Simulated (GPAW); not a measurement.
## CO/W(110): work function by functional and basis

How far do functional and basis move the work function of CO/W(110)?

Calculated with GPAW 26.7.0; GPAW, PAW setups; slab in vacuum, relaxation, in the first sound run; inputs show where later runs differ.

### Step 1. Starting point

The cell holds 6 atoms: 4 W, 1 C and 1 O. Cell: a = 2.737 Å, b = 2.737 Å, c = 25.695 Å, α = 90.0°, β = 90.0°, γ = 70.5°. Vacuum lies along c.

### Step 2. Relaxing the atoms

The atoms are relaxed first, since the surface dipole, and with it the work function, follows the positions of the outer layers. The lowest 2 atoms are held at bulk positions and keep their forces.

Contents of run.py:

```python
import json
import numpy as np
from ase import Atoms
from ase.constraints import FixAtoms
from ase.optimize import BFGS
from gpaw import GPAW, PW

slab = Atoms(
    ['W', 'W', 'W', 'W', 'C', 'O'],
    positions=[
        [0.00000, 0.00000, 8.00000],
        [2.23446, -0.00000, 10.23446],
        [0.00000, 0.00000, 12.46891],
        [2.23446, -0.00000, 14.70337],
        [3.75389, -0.00000, 16.53524],
        [3.75389, -0.00000, 17.69524]],
    cell=[[2.23446, -1.58, 0.0], [2.23446, 1.58, 0.0], [0.0, 0.0, 25.69524]],
    pbc=[True, True, False])

slab.calc = GPAW(mode=PW(500), xc='PBE', kpts={'size': (12, 12, 1), 'gamma': True},
                 occupations={'name': 'fermi-dirac', 'width': 0.1}, nbands='160%',
                 convergence={'density': 1e-05}, maxiter=200,
                 poissonsolver={'dipolelayer': 'xy'},
                 symmetry={'tolerance': 1e-3, 'extra_ids': [1, 1, 0, 0, 0, 0]}, txt='slab.txt')
result = {}
slab.set_constraint(FixAtoms([0, 1]))
path = []
opt = BFGS(slab, maxstep=0.2)
opt.attach(lambda: path.append((slab.get_potential_energy(), slab.positions.tolist(), slab.get_forces().tolist())))
result['relaxed'] = bool(opt.run(fmax=0.03, steps=40))
result['path'] = path
energy = slab.get_potential_energy()
fermi = slab.calc.get_fermi_level()
v = slab.calc.get_electrostatic_potential().mean((0, 1)) - fermi
n = slab.calc.get_pseudo_density().mean((0, 1))
L = slab.cell[2, 2]
z = np.arange(len(v)) * L / len(v)
low, high = slab.positions[:, 2].min(), slab.positions[:, 2].max()
below, above = np.interp([low - 5.8, high + 5.8], z, v)
slopes = [np.interp(x, z, np.gradient(v, z)) for x in (low - 5.8, high + 5.8)]
eps = np.array([[slab.calc.get_eigenvalues(k, s) for k in range(len(slab.calc.get_ibz_k_points()))]
                for s in range(slab.calc.get_number_of_spins())]) - fermi
top, bottom = eps[eps < 0].max(), eps[eps > 0].min()
dipole = slab.get_dipole_moment()[2]
print(f'energy {energy:.4f} eV, Fermi level {fermi:.4f} eV, dipole {dipole:.5f} e A')
print(f'potential 5.8 A off the faces, from the Fermi level: lower {below:.4f} eV, upper {above:.4f} eV')
print(f'slope of the potential there: lower {slopes[0]:.5f}, upper {slopes[1]:.5f} eV/A')
print(f'nearest levels on the mesh: {top:.4f} and {bottom:.4f} eV')
print('magnetic moment', round(slab.get_magnetic_moment(), 3))
result.update(energy=energy, fermi=fermi, dipole=dipole, below=below, above=above, slopes=slopes, edges=[top, bottom],
              z=z.tolist(), v=v.tolist(), n=n.tolist(), positions=slab.positions.tolist(),
              forces=slab.get_forces(apply_constraint=False).tolist(), moments=slab.get_magnetic_moments().tolist())
json.dump(result, open('result.json', 'w'))
```

The run is started by

```
OMP_NUM_THREADS=1 OPENBLAS_NUM_THREADS=1 python run.py
```

Output:

```text
Step          Energy          fmax
BFGS:    0      -59.162055        2.815266
BFGS:    1      -59.221053        3.283669
BFGS:    2      -59.353228        1.969463
BFGS:    3      -59.487591        1.248082
BFGS:    4      -59.515725        0.809093
BFGS:    5      -59.566030        0.597028
BFGS:    6      -59.580432        0.637928
BFGS:    7      -59.588334        0.562794
BFGS:    8      -59.611681        0.376941
BFGS:    9      -59.614698        0.352747
BFGS:   10      -59.621521        0.263514
BFGS:   11      -59.628836        0.273737
BFGS:   12      -59.635889        0.215031
BFGS:   13      -59.638912        0.166351
BFGS:   14      -59.640375        0.153101
BFGS:   15      -59.643681        0.236114
[...]
BFGS:   22      -59.681406        0.351475
BFGS:   23      -59.686555        0.193601
BFGS:   24      -59.687494        0.125761
BFGS:   25      -59.688174        0.037269
BFGS:   26      -59.688230        0.036199
BFGS:   27      -59.688460        0.063617
BFGS:   28      -59.688719        0.042195
BFGS:   29      -59.688923        0.027564
energy -59.6531 eV, Fermi level 2.3378 eV, dipole -0.07784 e A
potential 5.8 A off the faces, from the Fermi level: lower 4.8847 eV, upper 6.8826 eV
slope of the potential there: lower -0.00048, upper 0.00010 eV/A
nearest levels on the mesh: -0.0085 and 0.0409 eV
magnetic moment 0.0
```

It took 2.3 h on 1 thread of Arm Neoverse V1, shared host; peak memory 0.42 GiB.

Relaxation path (22 of 30):

```csv
step,energy less that of the first step (eV),largest force (eV/Å)
1,0.0000,2.8153
2,-0.0591,3.2837
4,-0.3242,1.2481
5,-0.3528,0.8091
7,-0.4186,0.6379
8,-0.4268,0.5628
9,-0.4513,0.3769
11,-0.4616,0.2635
12,-0.4692,0.2737
13,-0.4766,0.2150
15,-0.4813,0.1531
16,-0.4848,0.2361
18,-0.5022,0.4557
19,-0.5117,0.3958
20,-0.5177,0.2674
22,-0.5245,0.2163
23,-0.5252,0.3515
24,-0.5300,0.1936
26,-0.5317,0.0373
27,-0.5318,0.0362
29,-0.5324,0.0422
30,-0.5326,0.0276
```

The atoms that moved most (Å):

```csv
atom,dx,dy,dz,length
C5,-0.777,0.000,0.146,0.791
O6,-0.611,0.000,0.137,0.626
W4,-0.001,0.000,0.081,0.081
W3,0.000,0.000,0.037,0.037
```

The relaxed structure:

```cif
data_structure
_symmetry_space_group_name_H-M 'P 1'
_symmetry_Int_Tables_number 1
_cell_length_a 2.7366
_cell_length_b 2.7366
_cell_length_c 25.6952
_cell_angle_alpha 90.000
_cell_angle_beta 90.000
_cell_angle_gamma 70.529
_cell_volume 181.43
loop_
_atom_site_label
_atom_site_type_symbol
_atom_site_fract_x
_atom_site_fract_y
_atom_site_fract_z
_atom_site_occupancy
W1 W 0.00000 0.00000 0.31134 1
W2 W 0.50000 0.50000 0.39830 1
W3 W 0.00011 0.00011 0.48671 1
W4 W 0.49982 0.49982 0.57536 1
C5 C 0.66609 0.66609 0.64921 1
O6 O 0.70325 0.70325 0.69399 1
```

This step gave:

| Property | Result |
| --- | --- |
| dipole along the normal | -0.07784 e·Å |
| levels nearest the Fermi level on the mesh | -0.008545, 0.04087 eV from the Fermi level |
| upper work function | 6.883 eV |
| lower work function | 4.885 eV |

Table of electrostatic potential energy of an electron (without an applied field's), less the Fermi level, planar mean by z:

z (Å), electrostatic potential energy of an electron (without an applied field's), less the Fermi level, planar mean (eV) and a bar from the least value:
```
      0.0        5.9 #############################
      0.5        4.9 ############################
      1.0        4.9 ############################
      1.5        4.9 ############################
      2.0        4.9 ############################
      2.5        4.9 ############################
      3.0        4.9 ############################
      3.5        4.9 ############################
      4.0        4.9 ############################
      4.5        4.9 ############################
      5.0        4.8 ############################
      5.5        4.7 ############################
      6.0        4.3 ############################
      6.5        2.9 ###########################
      7.0       -1.6 #######################
      7.5      -14.9 ############
      8.0      -29.3 
      8.5      -15.2 ############
      9.0       -3.2 ######################
      9.5       -7.6 ##################
     10.0      -25.6 ###
     10.5      -24.5 ####
     11.0       -6.9 ###################
     11.5       -3.0 ######################
     12.0      -15.0 ############
     12.5      -29.5 
     13.0      -15.4 ############
     13.5       -3.0 ######################
     14.0       -6.2 ###################
     14.5      -23.6 #####
     15.0      -25.9 ###
     15.5       -7.7 ##################
     16.0       -0.7 ########################
     16.5       -9.1 #################
     17.0       -5.5 ####################
     17.5       -3.3 ######################
     18.0       -6.0 ###################
     18.5        4.9 ############################
     19.0        6.6 ##############################
     19.5        6.8 ##############################
     20.0        6.9 ##############################
     20.5        6.9 ##############################
     21.0        6.9 ##############################
     21.5        6.9 ##############################
     22.0        6.9 ##############################
     22.5        6.9 ##############################
     23.0        6.9 ##############################
     23.5        6.9 ##############################
     24.0        6.9 ##############################
     24.5        6.9 ##############################
     25.0        6.9 ##############################
     25.5        6.4 ##############################
```

The pseudo valence density, planar mean oscillates, so the rows of the table below give means over windows of 2.28 Å about each position, cut where the curve ends. Its maxima inside the range that stand out by 2 % of the span (Å: e/Å³): 8.0: 1.86, 10.3: 1.84, 12.6: 1.83, 14.8: 1.83, 17.9: 0.941. Its minima: 9.1: 0.355, 11.4: 0.337, 13.7: 0.336, 15.8: 0.324.

Pseudo valence density, planar mean against z; means over each step:

z (Å), pseudo valence density, planar mean (e/Å³) and a bar:
```
     3.42       0.00 
     5.70       0.03 #
     7.98       0.84 #############################
    10.26       0.87 ##############################
    12.54       0.87 ##############################
    14.82       0.86 ##############################
    17.10       0.56 ###################
    19.38       0.06 ##
    21.66       0.00
```

The relaxation lowered the energy of the cell by 0.533 eV (energies extrapolated to zero smearing; the optimiser's log prints free energies). The largest force left on a free atom is 0.028 eV/Å.

### Step 3. Plane waves, PBE

With the geometry fixed, the planar mean of the potential gives the vacuum level on each side.

This step: GPAW, PAW setups; slab in vacuum (GPAW 26.7.0).

run.py, as its differences from that of step 2:

```diff
@@ -3,4 +3,2 @@
 from ase import Atoms
-from ase.constraints import FixAtoms
-from ase.optimize import BFGS
 from gpaw import GPAW, PW
@@ -12,6 +10,6 @@
         [2.23446, -0.00000, 10.23446],
-        [0.00000, 0.00000, 12.46891],
-        [2.23446, -0.00000, 14.70337],
-        [3.75389, -0.00000, 16.53524],
-        [3.75389, -0.00000, 17.69524]],
+        [0.00049, -0.00000, 12.50608],
+        [2.23364, -0.00000, 14.78398],
+        [2.97670, 0.00000, 16.68159],
+        [3.14277, -0.00000, 17.83236]],
     cell=[[2.23446, -1.58, 0.0], [2.23446, 1.58, 0.0], [0.0, 0.0, 25.69524]],
@@ -23,10 +21,4 @@
                  poissonsolver={'dipolelayer': 'xy'},
-                 symmetry={'tolerance': 1e-3, 'extra_ids': [1, 1, 0, 0, 0, 0]}, txt='slab.txt')
+                 symmetry={'tolerance': 1e-3}, txt='slab.txt')
 result = {}
-slab.set_constraint(FixAtoms([0, 1]))
-path = []
-opt = BFGS(slab, maxstep=0.2)
-opt.attach(lambda: path.append((slab.get_potential_energy(), slab.positions.tolist(), slab.get_forces().tolist())))
-result['relaxed'] = bool(opt.run(fmax=0.03, steps=40))
-result['path'] = path
 energy = slab.get_potential_energy()
```

Output:

```text
energy -59.6531 eV, Fermi level 2.3377 eV, dipole -0.07795 e A
potential 5.8 A off the faces, from the Fermi level: lower 4.8847 eV, upper 6.8829 eV
slope of the potential there: lower -0.00047, upper 0.00009 eV/A
nearest levels on the mesh: -0.0086 and 0.0410 eV
magnetic moment 0.0
```

The job ended after 5.1 min (1 thread; peak memory 0.41 GiB).

Numbers from this step:

```
dipole along the normal                    : -0.07795 e·Å
levels nearest the Fermi level on the mesh : -0.008647, 0.04096 eV from the Fermi level
```

The electrostatic potential energy of an electron (without an applied field's), less the Fermi level, planar mean oscillates, so the rows of the table below give means over windows of 2.24 Å about each position, cut where the curve ends. Its maxima inside the range that stand out by 2 % of the span (Å: eV): 9.1: -2.75, 11.3: -2.55, 13.6: -2.32, 16.0: -0.712, 17.3: -1.31. Its minima: 8.0: -29.3, 10.3: -29.7, 12.5: -29.5, 14.8: -29.4, 16.7: -12.1, 17.8: -9.51.

The electrostatic potential energy of an electron (without an applied field's), less the Fermi level, planar mean by z; means over each step:

z (Å), electrostatic potential energy of an electron (without an applied field's), less the Fermi level, planar mean (eV) and a bar from the least value:
```
     1.12        5.0 ###########################
     3.36        4.9 ###########################
     5.60        4.3 ##########################
     7.84      -13.9 #
    10.08      -14.7 
    12.32      -14.5 
    14.56      -14.4 
    16.80       -5.2 #############
    19.04        4.8 ###########################
    21.28        6.9 ##############################
    23.52        6.9 ##############################
```

The pseudo valence density, planar mean by z:

z (Å), pseudo valence density, planar mean (e/Å³) and a bar:
```
      4.0       0.00 
      4.5       0.00 
      5.0       0.00 
      5.5       0.01 
      6.0       0.02 
      6.5       0.06 #
      7.0       0.21 ###
      7.5       0.79 #############
      8.0       1.86 ##############################
      8.5       0.81 #############
      9.0       0.37 ######
      9.5       0.49 ########
     10.0       1.45 #######################
     10.5       1.39 ######################
     11.0       0.46 #######
     11.5       0.36 ######
     12.0       0.77 #############
     12.5       1.79 #############################
     13.0       0.82 #############
     13.5       0.35 ######
     14.0       0.45 #######
     14.5       1.33 #####################
     15.0       1.50 ########################
     15.5       0.47 ########
     16.0       0.34 ######
     16.5       0.43 #######
     17.0       0.45 #######
     17.5       0.71 ###########
     18.0       0.83 #############
     18.5       0.19 ###
     19.0       0.02 
     19.5       0.00 
     20.0       0.00 
     20.5       0.00
```

Force by atom:

```csv
atom,x (eV/Å),y (eV/Å),z (eV/Å),size
W1,-0.001,0.000,0.397,0.397
W2,0.022,0.000,-0.267,0.267
W3,0.002,0.000,-0.001,0.002
W4,-0.020,0.000,-0.018,0.027
C5,0.000,0.000,-0.005,0.005
O6,-0.004,0.000,-0.028,0.028
```

The potential is flat to 4.7e-4 eV/Å where it is read, so the vacuum is wide enough.

### Step 4. Self-consistent run: xc = "vdW-DF2"

The same geometry under vdW-DF2, to see how far the functional moves the levels against the vacuum (the van der Waals functionals take revPBE setups).

run.py, as its differences from that of step 3:

```diff
@@ -17,3 +17,3 @@
 
-slab.calc = GPAW(mode=PW(500), xc='PBE', kpts={'size': (12, 12, 1), 'gamma': True},
+slab.calc = GPAW(mode=PW(500), xc='vdW-DF2', kpts={'size': (12, 12, 1), 'gamma': True},
                  occupations={'name': 'fermi-dirac', 'width': 0.1}, nbands='160%',
```

Output:

```text
energy -671.9594 eV, Fermi level 2.2174 eV, dipole -0.08806 e A
potential 5.8 A off the faces, from the Fermi level: lower 5.1358 eV, upper 7.3929 eV
slope of the potential there: lower -0.00094, upper 0.00013 eV/A
nearest levels on the mesh: -0.0306 and 0.0320 eV
magnetic moment 0.0
```

Wall time 14 min (1 thread); peak memory 0.56 GiB.

Numbers from this step:

* dipole along the normal: -0.08806 e·Å
* levels nearest the Fermi level on the mesh: -0.03057, 0.03197 eV from the Fermi level
* upper work function: 7.393 eV
* lower work function: 5.136 eV

The electrostatic potential energy of an electron (without an applied field's), less the Fermi level, planar mean oscillates, so the rows of the table below give means over windows of 2.24 Å about each position, cut where the curve ends. Its maxima inside the range that stand out by 2 % of the span (Å: eV): 9.1: -3.08, 11.3: -2.88, 13.6: -2.66, 16.0: -0.945, 17.3: -1.19, 25.1: 7.39. Its minima: 8.0: -29.5, 10.3: -29.9, 12.5: -29.7, 14.8: -29.7, 16.7: -12.1, 17.8: -9.19.

Electrostatic potential energy of an electron (without an applied field's), less the Fermi level, planar mean against z; means over each step:

```csv
z (Å),"electrostatic potential energy of an electron (without an applied field's), less the Fermi level, planar mean (eV)"
1.12,5.23
3.36,5.13
5.60,4.39
7.84,-14.1
10.08,-14.9
12.32,-14.8
14.56,-14.6
16.80,-5.21
19.04,5.25
21.28,7.39
23.52,7.39
```

The pseudo valence density, planar mean by z:

```csv
z (Å),"pseudo valence density, planar mean (e/Å³)"
3.5,8.3e-5
4.0,2.4e-4
4.5,7.5e-4
5.0,0.00225
5.5,0.00673
6.0,0.0205
6.5,0.0611
7.0,0.203
7.5,0.792
8.0,1.86
8.5,0.806
9.0,0.369
9.5,0.485
10.0,1.45
10.5,1.39
11.0,0.462
11.5,0.352
12.0,0.775
12.5,1.80
13.0,0.817
13.5,0.350
14.0,0.447
14.5,1.33
15.0,1.50
15.5,0.462
16.0,0.337
16.5,0.437
17.0,0.443
17.5,0.706
18.0,0.833
18.5,0.192
19.0,0.0246
19.5,0.00323
20.0,4.2e-4
20.5,6.8e-5
```

Force by atom:

```csv
atom,x (eV/Å),y (eV/Å),z (eV/Å),size
W1,-0.001,0.000,-0.479,0.479
W2,0.023,0.000,-0.235,0.236
W3,0.001,0.000,0.020,0.020
W4,-0.065,0.000,0.128,0.144
C5,0.052,0.000,0.473,0.476
O6,-0.011,0.000,-0.633,0.633
```

The upper face's work function is 7.393 eV, against 6.883 eV in the first plane-wave PBE run at this geometry.

### Step 5. Self-consistent run: xc = "revPBE"

The same geometry under revPBE, to see how far the functional moves the levels against the vacuum.

run.py, as its differences from that of step 4:

```diff
@@ -17,3 +17,3 @@
 
-slab.calc = GPAW(mode=PW(500), xc='vdW-DF2', kpts={'size': (12, 12, 1), 'gamma': True},
+slab.calc = GPAW(mode=PW(500), xc='revPBE', kpts={'size': (12, 12, 1), 'gamma': True},
                  occupations={'name': 'fermi-dirac', 'width': 0.1}, nbands='160%',
```

Output:

```text
energy -57.3680 eV, Fermi level 2.4372 eV, dipole -0.07694 e A
potential 5.8 A off the faces, from the Fermi level: lower 4.7728 eV, upper 6.7452 eV
slope of the potential there: lower -0.00048, upper 0.00009 eV/A
nearest levels on the mesh: -0.0052 and 0.0417 eV
magnetic moment 0.0
```

The job ended after 5.3 min (1 thread; peak memory 0.41 GiB).

This step gave:

```
dipole along the normal                    : -0.07694 e·Å
levels nearest the Fermi level on the mesh : -0.005246, 0.04168 eV from the Fermi level
upper work function                        : 6.745 eV
lower work function                        : 4.773 eV
```

The electrostatic potential energy of an electron (without an applied field's), less the Fermi level, planar mean by z:

```csv
z (Å),"electrostatic potential energy of an electron (without an applied field's), less the Fermi level, planar mean (eV)"
0.0,5.76
0.5,4.77
1.0,4.77
1.5,4.77
2.0,4.77
2.5,4.77
3.0,4.77
3.5,4.77
4.0,4.77
4.5,4.76
5.0,4.72
5.5,4.60
6.0,4.19
6.5,2.80
7.0,-1.66
7.5,-15.0
8.0,-29.3
8.5,-15.2
9.0,-3.29
9.5,-7.71
10.0,-25.7
10.5,-24.6
11.0,-6.92
11.5,-3.10
12.0,-15.1
12.5,-29.5
13.0,-15.5
13.5,-3.03
14.0,-6.27
14.5,-23.6
15.0,-26.0
15.5,-7.79
16.0,-0.824
16.5,-9.24
17.0,-5.63
17.5,-3.37
18.0,-6.12
18.5,4.82
19.0,6.50
19.5,6.71
20.0,6.74
20.5,6.74
21.0,6.74
21.5,6.74
22.0,6.74
22.5,6.74
23.0,6.74
23.5,6.75
24.0,6.75
24.5,6.75
25.0,6.75
25.5,6.31
```

The upper face's work function is 6.745 eV, against 6.883 eV in the first plane-wave PBE run at this geometry.

### Step 6. Self-consistent run: xc = "LDA"

The same geometry under LDA, to see how far the functional moves the levels against the vacuum.

run.py, as its differences from that of step 5:

```diff
@@ -17,3 +17,3 @@
 
-slab.calc = GPAW(mode=PW(500), xc='revPBE', kpts={'size': (12, 12, 1), 'gamma': True},
+slab.calc = GPAW(mode=PW(500), xc='LDA', kpts={'size': (12, 12, 1), 'gamma': True},
                  occupations={'name': 'fermi-dirac', 'width': 0.1}, nbands='160%',
```

Output:

```text
energy -65.7193 eV, Fermi level 2.0166 eV, dipole -0.08113 e A
potential 5.8 A off the faces, from the Fermi level: lower 5.1470 eV, upper 7.2268 eV
slope of the potential there: lower -0.00044, upper 0.00009 eV/A
nearest levels on the mesh: -0.0216 and 0.0227 eV
magnetic moment 0.0
```

Run time: 5.3 min. Hardware: 1 thread; peak memory 0.41 GiB.

This step gave:

| Property | Result |
| --- | --- |
| dipole along the normal | -0.08113 e·Å |
| levels nearest the Fermi level on the mesh | -0.02159, 0.02267 eV from the Fermi level |
| upper work function | 7.227 eV |
| lower work function | 5.147 eV |

The upper face's work function is 7.227 eV, against 6.883 eV in the first plane-wave PBE run at this geometry.

(Part 1 of 2 ends here.)

[Logs are printed without paths, hosts, clocks, repeated set-up lines and the standing remarks that a program may print on its own settings, such as how far it seeks lower states.]

[Hosts, paths, dates, database ids (printed as entryN), source tags and the programs' standing remarks are cut or masked in the printed files.]
